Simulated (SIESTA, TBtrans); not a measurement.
# Transport through 3 layers of LiF(001) between Fe (100) leads (relaxed at zero bias, lead layers held), part 2 of 4

Aim: how much does the transmission of 3 layers of LiF(001) between Fe (100) leads (relaxed at zero bias, lead layers held) hang on the level of theory, and what does each level cost? The current runs along the third cell vector; the first and last atoms are layers of the leads.

SIESTA 5.4.2 and TBtrans 5.4.2; PBE, numerical atomic orbitals (DZP), PseudoDojo norm-conserving files converted to PSML; other levels are named step by step (the session's first sound run).

So far. Step 2 (Relaxing the channel): The path lists 9 of the run's 10 geometries; the energy of the last one is missing from the table. From the first geometry to the last the energy changes by -0.101 eV.

## 3. One principal layer of the lead

This step: PBE, numerical atomic orbitals (DZP), PseudoDojo norm-conserving files converted to PSML; periodic bulk run (SIESTA 5.4.2).

System of this step: principal layer of the lead. The cell holds 6 atoms: 6 Fe. Its edges and angles: a = 2.866 Å, b = 2.866 Å, c = 8.598 Å, α = 90.0°, β = 90.0°, γ = 90.0°. The structure's axis is c.

The half-infinite leads enter through self-energies, which come from the Hamiltonian of one bulk principal layer. This run also gives the lead's Fermi level, to which the junction is matched.

ELEC.fdf reads:

```
SystemLabel ELEC
NumberOfAtoms 6
NumberOfSpecies 3
%block ChemicalSpeciesLabel
  1 26 Fe
  2 9 F
  3 3 Li
%endblock ChemicalSpeciesLabel
LatticeConstant 1.0 Ang
%block LatticeVectors
  2.866000 0.000000 0.000000
  0.000000 2.866000 0.000000
  0.000000 0.000000 8.598000
%endblock LatticeVectors
AtomicCoordinatesFormat Ang
%block AtomicCoordinatesAndAtomicSpecies
  0.000000 0.000000 0.716500 1
  1.433000 1.433000 2.149500 1
  0.000000 0.000000 3.582500 1
  1.433000 1.433000 5.015500 1
  0.000000 0.000000 6.448500 1
  1.433000 1.433000 7.881500 1
%endblock AtomicCoordinatesAndAtomicSpecies
%block DM.InitSpin
  1 2.60
  2 2.60
  3 2.60
  4 2.60
  5 2.60
  6 2.60
%endblock DM.InitSpin
XC.Functional GGA
XC.Authors PBE
PAO.BasisSize DZP
PAO.EnergyShift 0.01 Ry
PAO.SplitNorm 0.15
Mesh.Cutoff 300 Ry
ElectronicTemperature 300 K
Spin polarized
MaxSCFIterations 200
SCF.MustConverge true
SCF.DM.Tolerance 0.0001
SCF.H.Tolerance 0.001 eV
SCF.Mixer.Method Pulay
SCF.Mixer.Weight 0.05
SCF.Mixer.History 10
WriteMullikenPop 1
PAO.Polarization.NonPerturbative true
%block kgrid.MonkhorstPack
  10 0 0 0.0
  0 10 0 0.0
  0 0 12 0.0
%endblock kgrid.MonkhorstPack
Diag.ParallelOverK true
TS.HS.Save true
TS.DE.Save true
```

On the command line:

```console
> OMP_NUM_THREADS=1 mpirun -n 4 siesta ELEC.fdf > periodic.lead.out
```

The program printed:

```text
[set-up: chosen lines alone; mixer, timer, moment and ruler lines and repeats of a warning are left out throughout]
                           *  WELCOME TO SIESTA  *
reinit: Reading from file ELEC.fdf
reinit: System Label: ELEC
Semicore shell(s) with  8 electrons included in the valence for Fe
Semicore shell(s) with  2 electrons included in the valence for Li
%block PAO.Basis                 # Define Basis set
# WARNING: This information might be incomplete!
Fe                    5                    # Species label, number of l-shells
 n=3   0   1                         # n, l, Nzeta
   2.379
   1.000
 n=4   0   2                         # n, l, Nzeta
   6.575      4.796
   1.000      1.000
 n=3   1   1                         # n, l, Nzeta
   2.635
   1.000
 n=4   1   1                         # n, l, Nzeta
   6.575
   1.000
 n=3   2   2                         # n, l, Nzeta
   4.098      2.575
   1.000      1.000
F                     3                    # Species label, number of l-shells
 n=2   0   2                         # n, l, Nzeta
   3.215      2.050
   1.000      1.000
 n=2   1   2                         # n, l, Nzeta
   3.929      2.489
   1.000      1.000
 n=3   2   1                         # n, l, Nzeta
   3.929
   1.000
Li                    3                    # Species label, number of l-shells
 n=1   0   1                         # n, l, Nzeta
   2.447
   1.000
 n=2   0   2                         # n, l, Nzeta
   8.986      6.783
   1.000      1.000
 n=2   1   1                         # n, l, Nzeta
   8.986
   1.000
%endblock PAO.Basis
siesta: System type = bulk
initatomlists: Number of atoms, orbitals, and projectors:      6   114   108
redata: Spin configuration                          = collinear
redata: Mesh Cutoff                                 =   300.0000 Ry
redata: Max. number of SCF Iter                     =      200
Total number of electrons:    96.000000
siesta: k-grid: Number of k-points = 660
Attempting to read DM from file... Failed...
InitMesh: MESH = 30 x 30 x 90 = 81000
InitMesh: Mesh cutoff (required, used) =   300.000   302.825 Ry
[...]
iscf     Eharris(eV)        E_KS(eV)     FreeEng(eV)     dDmax    Ef(eV) dHmax(eV)
   scf:    1   -20384.439276   -20439.300187   -20439.312542  0.503140 -2.229971 11.610134
   scf:    2   -20448.750125   -20444.147119   -20444.159631  0.052121 -2.601901  9.963313
   scf:    3   -20460.301363   -20457.671010   -20457.684795  0.238227 -4.824219  0.801368
   scf:    4   -20457.509222   -20457.707218   -20457.721883  0.027337 -4.545935  0.883106
   scf:    5   -20457.963478   -20457.827709   -20457.842442  0.042380 -4.647630  0.318821
   scf:    6   -20457.861638   -20457.850299   -20457.864576  0.012414 -4.702150  0.055237
   scf:    7   -20457.850330   -20457.850341   -20457.864678  0.005754 -4.699679  0.095549
   scf:    8   -20457.852812   -20457.852244   -20457.866356  0.002879 -4.721017  0.009518
   scf:    9   -20457.852235   -20457.852241   -20457.866342  0.000185 -4.721018  0.013151
   scf:   10   -20457.852241   -20457.852241   -20457.866342  0.000000 -4.721015  0.013136
mix: Pulay -- inversion failed, > SVD [rank/size] 5 / 9
   scf:   11   -20457.852247   -20457.852246   -20457.866360  0.000144 -4.719703  0.006306
   scf:   12   -20457.852233   -20457.852241   -20457.866365  0.000126 -4.718636  0.001507
   scf:   13   -20457.852238   -20457.852239   -20457.866365  0.000038 -4.718264  0.000632
SCF Convergence by DM+H criterion
max |DM_out - DM_in|         :     0.0000378341
max |H_out - H_in|      (eV) :     0.0006322746
SCF cycle converged after 13 iterations
[...]
siesta: E_KS(eV) =           -20457.8522
[...]
Max    0.000001    constrained
[...]
siesta: Final energy (eV):
siesta:  Band Struct. =   -3488.540564
siesta:       Kinetic =    9406.275356
siesta:       Hartree =    5103.845673
siesta:         Edftu =       0.000000
siesta:       Eso     =       0.000000
siesta:    Ext. field =       0.000000
siesta:         Exch. =   -2745.998438
siesta:         Corr. =    -157.135039
siesta:     Bulk bias =       0.000000
siesta:   Exch.-corr. =   -2903.133477
siesta:  Ion-electron =  -20188.213642
siesta:       Ion-ion =  -11876.626150
siesta:       Ekinion =       0.000000
siesta: D3 dispersion =       0.000000
siesta:         Total =  -20457.852239
siesta:         Fermi =      -4.718264
[...]
WARNING: BASIS_ENTHALPY and BASIS_HARRIS_ENTHALPY files are deprecated. They will be removed in future releases.
[...]
Mulliken Atomic Populations:
Atom #   charge [q] valence [e]      Sz [e]  Species
     1    -0.000000   16.000000    2.310301  Fe
     2    -0.000001   16.000001    2.310301  Fe
     3    -0.000000   16.000000    2.310301  Fe
     4     0.000000   16.000000    2.310301  Fe
     5     0.000001   15.999999    2.310301  Fe
     6     0.000000   16.000000    2.310301  Fe
-------------------------------------------
 Total     0.000000               13.861808
[...]
Job completed
Job completed
```

Elapsed: 1.8 min, on 4 MPI ranks of Intel Xeon Platinum 8259CL at 2.50GHz (Skylake/Cascade Lake), shared host; peak memory 0.8 GiB.

This step gave:

```yaml
free_energy: -20457.8664 eV
fermi_energy: -4.718 eV
orbitals: 114
largest_coupling_past_the_next_principal_layer: 0 eV
```

Mulliken moment by atom:

```
atom  Mulliken moment (μB)
 Fe1                  2.31
 Fe2                  2.31
 Fe3                  2.31
 Fe4                  2.31
 Fe5                  2.31
 Fe6                  2.31
```

SIESTA lists orbital radii in bohr. The longest on the lead's atoms, 6.58 bohr, is 3.48 Å, so two such orbitals overlap up to 6.96 Å; the nearest atoms of layers two apart are 10.23 Å apart. The projectors of the pseudopotentials let the Hamiltonian reach a little farther than the overlap.

A principal layer may touch only the next one. The stored Hamiltonian has no element past the next layer.

## 4. Self-consistent junction, 0 V, case PBE, DZP, periodic

This step: PBE, numerical atomic orbitals (DZP), PseudoDojo norm-conserving files converted to PSML; periodic run of the junction (SIESTA 5.4.2).

System of this step: 3 layers of LiF(001) between Fe (100) leads as built, then relaxed. The cell holds 23 atoms: 17 Fe, 3 F and 3 Li. Cell: a = 2.866 Å, b = 2.866 Å, c = 31.508 Å, α = 90.0°, β = 90.0°, γ = 90.0°. Regions: left electrode layer, 6 atoms (6 Fe); scattering region, 11 atoms (5 Fe, 3 F and 3 Li); right electrode layer, 6 atoms (6 Fe). The structure's axis is c.

The junction runs as a periodic cell, and its Hamiltonian is saved for the transmission.

DEV.fdf reads:

```
SystemLabel DEV
NumberOfAtoms 23
NumberOfSpecies 3
%block ChemicalSpeciesLabel
  1 26 Fe
  2 9 F
  3 3 Li
%endblock ChemicalSpeciesLabel
LatticeConstant 1.0 Ang
%block LatticeVectors
  2.866000 0.000000 0.000000
  0.000000 2.866000 0.000000
  0.000000 0.000000 31.508000
%endblock LatticeVectors
AtomicCoordinatesFormat Ang
%block AtomicCoordinatesAndAtomicSpecies
  0.000000 0.000000 0.716500 1
  1.433000 1.433000 2.149500 1
  0.000000 0.000000 3.582500 1
  1.433000 1.433000 5.015500 1
  0.000000 0.000000 6.448500 1
  1.433000 1.433000 7.881500 1
  0.000000 0.000000 9.311844 1
  1.433000 1.433000 10.647414 1
  1.433000 1.433000 13.003378 2
  0.000000 -0.000000 12.976508 3
  0.000000 -0.000000 15.035787 2
  1.433000 1.433000 15.036989 3
  1.433000 1.433000 17.062105 2
  0.000000 -0.000000 17.097901 3
  1.433000 1.433000 19.421645 1
  0.000000 -0.000000 20.763688 1
  1.433000 1.433000 22.215342 1
  0.000000 0.000000 23.626500 1
  1.433000 1.433000 25.059500 1
  0.000000 0.000000 26.492500 1
  1.433000 1.433000 27.925500 1
  0.000000 0.000000 29.358500 1
  1.433000 1.433000 30.791500 1
%endblock AtomicCoordinatesAndAtomicSpecies
%block DM.InitSpin
  1 2.60
  2 2.60
  3 2.60
  4 2.60
  5 2.60
  6 2.60
  7 2.60
  8 2.60
  15 2.60
  16 2.60
  17 2.60
  18 2.60
  19 2.60
  20 2.60
  21 2.60
  22 2.60
  23 2.60
%endblock DM.InitSpin
XC.Functional GGA
XC.Authors PBE
PAO.BasisSize DZP
PAO.EnergyShift 0.01 Ry
PAO.SplitNorm 0.15
Mesh.Cutoff 300 Ry
ElectronicTemperature 300 K
Spin polarized
MaxSCFIterations 200
SCF.MustConverge true
SCF.DM.Tolerance 0.0001
SCF.H.Tolerance 0.001 eV
SCF.Mixer.Method Pulay
SCF.Mixer.Weight 0.05
SCF.Mixer.History 10
WriteMullikenPop 1
PAO.Polarization.NonPerturbative true
%block kgrid.MonkhorstPack
  10 0 0 0.0
  0 10 0 0.0
  0 0 2 0.0
%endblock kgrid.MonkhorstPack
%block TS.Elecs
  Left
  Right
%endblock TS.Elecs
%block TS.Elec.Left
  HS ELEC.TSHS
  DM-init bulk
  chemical-potential Left
  semi-inf-direction -A3
  electrode-position 1
  bulk true
  Eta 0.0001 eV
  Out-of-core true
  tbt.Out-of-core false
%endblock TS.Elec.Left
%block TS.Elec.Right
  HS ELEC.TSHS
  DM-init bulk
  chemical-potential Right
  semi-inf-direction +A3
  electrode-position end -1
  bulk true
  Eta 0.0001 eV
  Out-of-core true
  tbt.Out-of-core false
%endblock TS.Elec.Right
%block TS.ChemPots
  Left
  Right
%endblock TS.ChemPots
%block TS.ChemPot.Left
  mu V/2
  contour.eq
    begin
      C-Left
      T-Left
    end
%endblock TS.ChemPot.Left
%block TS.Contour.C-Left
  part circle
  from -110.0 eV + V/2 to -10 kT + V/2
  points 40
  method g-legendre
%endblock TS.Contour.C-Left
%block TS.Contour.T-Left
  part tail
  from prev to inf
  points 10
  method g-fermi
%endblock TS.Contour.T-Left
%block TS.ChemPot.Right
  mu -V/2
  contour.eq
    begin
      C-Right
      T-Right
    end
%endblock TS.ChemPot.Right
%block TS.Contour.C-Right
  part circle
  from -110.0 eV - V/2 to -10 kT - V/2
  points 40
  method g-legendre
%endblock TS.Contour.C-Right
%block TS.Contour.T-Right
  part tail
  from prev to inf
  points 10
  method g-fermi
%endblock TS.Contour.T-Right
TS.Elecs.Neglect.Principal true
TS.Contours.Eq.Pole 2.5 eV
%block TS.Contours.nEq
  neq
%endblock TS.Contours.nEq
%block TS.Contour.nEq.neq
  part line
  from -|V|/2 - 5 kT to |V|/2 + 5 kT
  delta 0.02 eV
  method mid-rule
%endblock TS.Contour.nEq.neq
Diag.ParallelOverK true
SaveElectrostaticPotential true
DM.UseSaveDM true
SolutionMethod diagon
TS.HS.Save true
```

On the command line:

```console
> OMP_NUM_THREADS=1 mpirun -n 4 siesta DEV.fdf > periodic.scf0.out
```

The program printed:

```text
[set-up: chosen lines alone; mixer, timer, moment and ruler lines and repeats of a warning are left out throughout]
                           *  WELCOME TO SIESTA  *
reinit: Reading from file DEV.fdf
reinit: System Label: DEV
Semicore shell(s) with  8 electrons included in the valence for Fe
Semicore shell(s) with  2 electrons included in the valence for Li
# WARNING: This information might be incomplete!
siesta: System type = bulk
initatomlists: Number of atoms, orbitals, and projectors:     23   380   369
redata: Spin configuration                          = collinear
redata: Mesh Cutoff                                 =   300.0000 Ry
redata: Max. number of SCF Iter                     =      200
Total number of electrons:   302.000000
siesta: k-grid: Number of k-points = 116
Attempting to read DM from file... Failed...
InitMesh: MESH = 30 x 30 x 360 = 324000
InitMesh: Mesh cutoff (required, used) =   300.000   302.825 Ry
[...]
iscf     Eharris(eV)        E_KS(eV)     FreeEng(eV)     dDmax    Ef(eV) dHmax(eV)
   scf:    1   -60227.901171   -60474.178851   -60474.232268  0.527102 -2.286930 59.388352
   scf:    2   -52939.902083   -58120.360775   -58120.403838  0.741341 -2.996255407.217149
   scf:    3   -56985.669903   -60035.251139   -60035.306938  0.712677 -2.922410223.877183
   scf:    4   -60362.765386   -60405.030075   -60405.075359  0.189230 -3.152859111.447380
   scf:    5   -60204.180175   -60418.814260   -60418.856313  0.250550 -3.227971108.721314
   scf:    6   -60501.838296   -60538.693127   -60538.729211  0.355998 -3.697359 29.736317
   scf:    7   -60558.245579   -60553.415358   -60553.452241  0.059395 -4.032520 22.322910
   scf:    8   -60564.077308   -60563.482402   -60563.524175  0.064896 -4.371442  9.913051
   scf:    9   -60539.138255   -60558.743774   -60558.797715  0.120263 -4.992687 31.783349
   scf:   10   -60568.335483   -60570.259645   -60570.301331  0.108704 -4.987574  6.075345
   scf:   11   -60564.873951   -60569.100582   -60569.145856  0.048489 -5.084537 12.449164
   scf:   12   -60563.201662   -60569.610749   -60569.645279  0.087063 -4.978393 10.504964
   scf:   13   -60571.679408   -60570.852560   -60570.888749  0.017907 -4.981010  6.120965
   scf:   14   -60571.486497   -60571.260405   -60571.298121  0.011046 -4.982757  2.472631
   scf:   15   -60571.362131   -60571.325005   -60571.363453  0.003833 -4.987188  0.967425
   scf:   16   -60571.369522   -60571.351328   -60571.390165  0.003313 -4.986699  0.421681
   scf:   17   -60571.396148   -60571.381407   -60571.419681  0.007887 -4.986038  1.237312
   scf:   18   -60571.439544   -60571.411425   -60571.448890  0.012206 -4.984539  1.462339
   scf:   19   -60571.454304   -60571.434527   -60571.471894  0.002922 -4.988546  0.925753
   scf:   20   -60571.453436   -60571.444827   -60571.482175  0.001353 -4.990148  0.601786
   scf:   21   -60571.456119   -60571.450627   -60571.487791  0.001438 -4.992221  0.454186
   scf:   22   -60571.460042   -60571.455370   -60571.492153  0.001986 -4.992233  0.483245
   scf:   23   -60571.471833   -60571.463391   -60571.499129  0.006493 -4.988480  0.574826
   scf:   24   -60571.470124   -60571.467287   -60571.502945  0.001094 -4.988702  0.300553
   scf:   25   -60571.469668   -60571.468628   -60571.504181  0.000925 -4.986670  0.144763
   scf:   26   -60571.469627   -60571.469264   -60571.504717  0.000686 -4.986160  0.042305
   scf:   27   -60571.470003   -60571.469639   -60571.504969  0.000783 -4.985398  0.030855
   scf:   28   -60571.469556   -60571.469602   -60571.504956  0.000443 -4.985277  0.039408
   scf:   29   -60571.470436   -60571.470008   -60571.505170  0.000885 -4.985159  0.021912
   scf:   30   -60571.470065   -60571.470037   -60571.505186  0.000154 -4.985070  0.018620
   scf:   31   -60571.470365   -60571.470200   -60571.505256  0.000390 -4.984955  0.022023
   scf:   32   -60571.470397   -60571.470298   -60571.505291  0.000237 -4.984716  0.016203
   scf:   33   -60571.470416   -60571.470357   -60571.505303  0.000182 -4.984654  0.009075
   scf:   34   -60571.470410   -60571.470383   -60571.505319  0.000121 -4.984687  0.006645
   scf:   35   -60571.470457   -60571.470420   -60571.505333  0.000102 -4.984536  0.005803
   scf:   36   -60571.470484   -60571.470452   -60571.505350  0.000172 -4.984434  0.005610
   scf:   37   -60571.470514   -60571.470482   -60571.505363  0.000189 -4.984346  0.004670
   scf:   38   -60571.470495   -60571.470488   -60571.505365  0.000065 -4.984359  0.004143
   scf:   39   -60571.470550   -60571.470519   -60571.505373  0.000134 -4.984369  0.005426
   scf:   40   -60571.470596   -60571.470557   -60571.505380  0.000133 -4.984348  0.004591
   scf:   41   -60571.470574   -60571.470565   -60571.505382  0.000038 -4.984331  0.003711
   scf:   42   -60571.470644   -60571.470604   -60571.505387  0.000133 -4.984197  0.002663
   scf:   43   -60571.470646   -60571.470625   -60571.505389  0.000122 -4.984115  0.002397
   scf:   44   -60571.470622   -60571.470624   -60571.505390  0.000032 -4.984124  0.001406
   scf:   45   -60571.470625   -60571.470624   -60571.505390  0.000042 -4.984109  0.001213
   scf:   46   -60571.470641   -60571.470633   -60571.505391  0.000055 -4.984081  0.000957
SCF Convergence by DM+H criterion
max |DM_out - DM_in|         :     0.0000553803
max |H_out - H_in|      (eV) :     0.0009569784
SCF cycle converged after 46 iterations
[...]
siesta: E_KS(eV) =           -60571.4706
[...]
Max    0.285091    constrained
[...]
siesta: Final energy (eV):
siesta:  Band Struct. =  -10678.817910
siesta:       Kinetic =   28430.647225
siesta:       Hartree =   57393.942468
siesta:         Edftu =       0.000000
siesta:       Eso     =       0.000000
siesta:    Ext. field =       0.000000
siesta:         Exch. =   -8346.649651
siesta:         Corr. =    -476.860571
siesta:     Bulk bias =       0.000000
siesta:   Exch.-corr. =   -8823.510223
siesta:  Ion-electron = -144946.276648
siesta:       Ion-ion =    7373.726545
siesta:       Ekinion =       0.000000
siesta: D3 dispersion =       0.000000
siesta:         Total =  -60571.470633
siesta:         Fermi =      -4.984081
siesta: Atomic forces (eV/Ang):
siesta:      1    0.000000    0.000000   -0.041399
siesta:      2   -0.000000   -0.000000    0.027915
siesta:      3    0.000000    0.000000   -0.049656
siesta:      4    0.000000   -0.000000   -0.022345
siesta:      5    0.000000    0.000000   -0.090117
siesta:      6    0.000000   -0.000000   -0.266825
siesta:      7    0.000000    0.000000    0.021005
siesta:      8    0.000000    0.000000    0.025141
siesta:      9    0.000000    0.000000    0.007204
siesta:     10   -0.000000   -0.000000   -0.036329
siesta:     11    0.000000   -0.000000   -0.007053
siesta:     12    0.000000    0.000000   -0.003925
siesta:     13    0.000000    0.000000    0.024658
siesta:     14    0.000000   -0.000000    0.028660
siesta:     15    0.000000   -0.000000    0.114018
siesta:     16    0.000000    0.000000   -0.016432
siesta:     17    0.000000    0.000000   -0.043409
siesta:     18   -0.000000   -0.000000    0.285091
siesta:     19    0.000000   -0.000000    0.006060
siesta:     20    0.000000    0.000000    0.043898
siesta:     21   -0.000000   -0.000000   -0.022936
siesta:     22    0.000000   -0.000000    0.023603
siesta:     23    0.000000    0.000000    0.010872
siesta: ----------------------------------------
siesta:    Tot    0.000000    0.000000    0.017700
[...]
WARNING: BASIS_ENTHALPY and BASIS_HARRIS_ENTHALPY files are deprecated. They will be removed in future releases.
[...]
Mulliken Atomic Populations:
Atom #   charge [q] valence [e]      Sz [e]  Species
     1    -0.000887   16.000887    2.320498  Fe
     2    -0.000256   16.000256    2.325007  Fe
     3    -0.001028   16.001028    2.337774  Fe
     4     0.001173   15.998827    2.370029  Fe
     5    -0.002368   16.002368    2.399735  Fe
     6     0.024416   15.975584    2.513451  Fe
     7    -0.212912   16.212912    2.393410  Fe
     8     0.340107   15.659893    3.106038  Fe
     9    -0.334939    7.334939    0.021803  F
    10     0.160988    2.839012   -0.039819  Li
    11    -0.387727    7.387727    0.000743  F
    12     0.440555    2.559445    0.010729  Li
    13    -0.335743    7.335743    0.022015  F
    14     0.157954    2.842046   -0.039222  Li
    15     0.339469   15.660531    3.106185  Fe
    16    -0.206933   16.206933    2.406094  Fe
    17     0.023421   15.976579    2.508381  Fe
    18    -0.007044   16.007044    2.373254  Fe
    19     0.003018   15.996982    2.368833  Fe
    20    -0.001832   16.001832    2.335795  Fe
    21     0.000909   15.999091    2.326753  Fe
    22    -0.001156   16.001156    2.321475  Fe
    23     0.000815   15.999185    2.314272  Fe
-------------------------------------------
 Total     0.000000               41.803233
[...]
Job completed
Job completed
```

It took 16 min on 4 MPI ranks; peak memory 1.2 GiB.

This step gave:

| Item | Value |
| --- | --- |
| free energy | -60571.5054 eV |
| Fermi energy | -4.984 eV |
| orbitals | 380 |

Mulliken moment by atom:

```
atom  Mulliken moment (μB)
 Fe1                  2.32
 Fe2                  2.33
 Fe3                  2.34
 Fe4                  2.37
 Fe5                  2.40
 Fe6                  2.51
 Fe7                  2.39
 Fe8                  3.11
  F9                  0.02
Li10                 -0.04
 F11                  0.00
Li12                  0.01
 F13                  0.02
Li14                 -0.04
Fe15                  3.11
Fe16                  2.41
Fe17                  2.51
Fe18                  2.37
Fe19                  2.37
Fe20                  2.34
Fe21                  2.33
Fe22                  2.32
Fe23                  2.31
```

This run is periodic; the leads' self-energies come in only at the next step.

(Continued in part 3 of 4.)

[Logs are printed without paths, hosts, clocks, repeated set-up lines and the standing remarks that a program may print on its own settings, such as how far it seeks lower states.]

[Hosts, paths, dates, database ids (printed as entryN), source tags and the programs' standing remarks are cut or masked in the printed files.]

[The hand estimate by Mott's formula is printed only where it lies within 25 % of the full integral.]
